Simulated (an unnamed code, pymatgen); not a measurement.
**Powder patterns of SrCr2H2 with pymatgen**

Wanted: positions, intensities and indices of the lines of SrCr2H2. The structure is made up (other elements in a known structure type) and was relaxed with DFT (PBEsol) in that symmetry; it need not be stable.

Library: pymatgen 2026.9.24; kinematic powder X-ray diffraction, neutral independent atoms without anomalous dispersion, Lorentz-polarisation factor of an unpolarised beam without monochromator.

## Run 1: Mo Kα1 X-rays, λ = 0.7093 Å

run.py:

```python
from pymatgen.analysis.diffraction.xrd import XRDCalculator
from pymatgen.core import Lattice, Structure

s = Structure.from_spacegroup(
    "P-3m1", Lattice.hexagonal(3.73775, 5.4374),
    ["Sr", "Cr", "H"],
    [[0, 0, 0],
     [2/3, 1/3, 0.5266],
     [2/3, 1/3, 0.82622]], tol=1e-3)
print(s.composition.formula, "|", len(s), "sites | density %.3f g/cm^3" % s.density)
calc = XRDCalculator(wavelength="MoKa1")
pat = calc.get_pattern(s, two_theta_range=(2, 30))
from math import pi
print("  2theta        Q        d        I  hkl")
for tt, d, i, hkls in zip(pat.x, pat.d_hkls, pat.y, pat.hkls):
    if i >= 1:
        print(f"{tt:8.3f} {2 * pi / d:8.4f} {d:8.4f} {i:8.2f}  " + " ".join("(" + " ".join(map(str, h["hkl"])) + ")x%d" % h["multiplicity"] for h in hkls))
```

```console
$ python run.py
```

```text
Sr1 Cr2 H2 | 5 sites | density 4.887 g/cm^3
  2theta        Q        d        I  hkl
   7.479   1.1555   5.4374     1.63  (0 0 0 1)x2
  12.580   1.9411   3.2370     3.64  (1 0 -1 0)x6
  14.651   2.2590   2.7814   100.00  (1 0 -1 1)x12
  14.991   2.3111   2.7187    27.72  (0 0 0 2)x2
  19.617   3.0181   2.0818     5.28  (1 0 -1 2)x12
  21.878   3.3620   1.8689    31.47  (2 -1 -1 0)x6
  25.918   3.9731   1.5814    19.95  (1 0 -1 3)x12
  26.432   4.0505   1.5512    18.47  (2 0 -2 1)x12
  26.627   4.0797   1.5401    31.33  (2 -1 -1 2)x12
  29.549   4.5180   1.3907     1.74  (2 0 -2 2)x12
```

Run time: 1.9 s on 4 threads of Intel(R) Xeon(R) Platinum 8375C CPU @ 2.90GHz (Ice Lake) (shared host), peak memory 0.17 GiB.

10 lines are printed; the strongest is 011 at 14.65° (d = 2.781 Å).

## Run 2: Mo Kα1 X-rays, λ = 0.7093 Å, another structure (Li3Cr, Cmmm)

Contents of sample.cif:

```cif
data_sample
_cell_length_a 2.83691
_cell_length_b 3.99322
_cell_length_c 9.71449
_cell_angle_alpha 90.0000
_cell_angle_beta 90.0000
_cell_angle_gamma 90.0000
_space_group_name_H-M_alt 'Cmmm'
_space_group_IT_number 65
loop_
_space_group_symop_operation_xyz
  'x,y,z'
  '-x,-y,-z'
  '-x,-y,z'
  'x,y,-z'
  'x,-y,-z'
  '-x,y,z'
  '-x,y,-z'
  'x,-y,z'
  'x+1/2,y+1/2,z'
  '-x+1/2,-y+1/2,-z'
  '-x+1/2,-y+1/2,z'
  'x+1/2,y+1/2,-z'
  'x+1/2,-y+1/2,-z'
  '-x+1/2,y+1/2,z'
  '-x+1/2,y+1/2,-z'
  'x+1/2,-y+1/2,z'
loop_
_atom_site_label
_atom_site_type_symbol
_atom_site_fract_x
_atom_site_fract_y
_atom_site_fract_z
_atom_site_occupancy
  Cr1 Cr 0.000000 0.000000 0.000000 1
  Li1 Li 0.500000 0.000000 0.23412 1
  Li2 Li 0.000000 0.000000 0.500000 1
```

Changes to run.py:

```diff
@@ -2 +2 @@
-from pymatgen.core import Lattice, Structure
+from pymatgen.core import Structure
@@ -4,6 +4 @@
-s = Structure.from_spacegroup(
-    "P-3m1", Lattice.hexagonal(3.73775, 5.4374),
-    ["Sr", "Cr", "H"],
-    [[0, 0, 0],
-     [2/3, 1/3, 0.5266],
-     [2/3, 1/3, 0.82622]], tol=1e-3)
+s = Structure.from_file("sample.cif")
```

```console
$ python run.py
```

```text
Li6 Cr2 | 8 sites | density 2.198 g/cm^3
  2theta        Q        d        I  hkl
   4.184   0.6468   9.7145   100.00  (0 0 1)x2
   8.374   1.2936   4.8572    21.33  (0 0 2)x2
  12.576   1.9404   3.2382     6.98  (0 0 3)x2
  16.794   2.5871   2.4286     7.14  (0 0 4)x2
  17.642   2.7168   2.3127     6.29  (1 1 0)x4
  18.139   2.7927   2.2498    11.10  (1 1 1)x8
  19.558   3.0091   2.0881    18.76  (1 1 2)x8
  20.463   3.1469   1.9966     4.13  (0 2 0)x2
  20.896   3.2127   1.9557     3.92  (0 2 1)x4
  21.035   3.2339   1.9429     2.24  (0 0 5)x2
  21.724   3.3386   1.8820     7.53  (1 1 3)x8
  22.145   3.4024   1.8467     3.15  (0 2 2)x4
  24.090   3.6970   1.6995     2.06  (0 2 3)x4
  24.451   3.7516   1.6748     4.67  (1 1 4)x8
  25.306   3.8807   1.6191     1.09  (0 0 6)x2
  26.588   4.0739   1.5423     3.55  (0 2 4)x4
  27.585   4.2237   1.4876     2.37  (1 1 5)x8
  28.958   4.4296   1.4185     1.36  (2 0 0)x2
  29.272   4.4766   1.4036     1.28  (2 0 1)x4
  29.511   4.5124   1.3924     1.47  (0 2 5)x4
```

Time and hardware: 2.1 s on 4 threads of Intel(R) Xeon(R) Platinum 8375C CPU @ 2.90GHz (Ice Lake), with other jobs on the host, peak memory 0.17 GiB.

20 lines are printed; the strongest is 001 at 4.18° (d = 9.714 Å).

**Reading.** The cell of run 1 is trigonal, P-3m1. In the true structure no condition holds for general hkl: the lattice is primitive. The space group sets no further condition on zones or rows. Absences alone leave P3, P-3, P312, P321, P3m1, P31m, P-31m, P-3m1, P6, P-6, P6/m, P622, P6mm, P-6m2, P-62m and P6/mmm; intensities must choose among them. pymatgen writes hexagonal indices with four numbers and prints one member of each family of equal d, which need not be the member that the centring allows; its multiplicities count absent members too.

[Logs are printed without paths, hosts, clocks, repeated set-up lines and the standing remarks that a program may print on its own settings, such as how far it seeks lower states.]

[A formula made up here can match a known compound.]
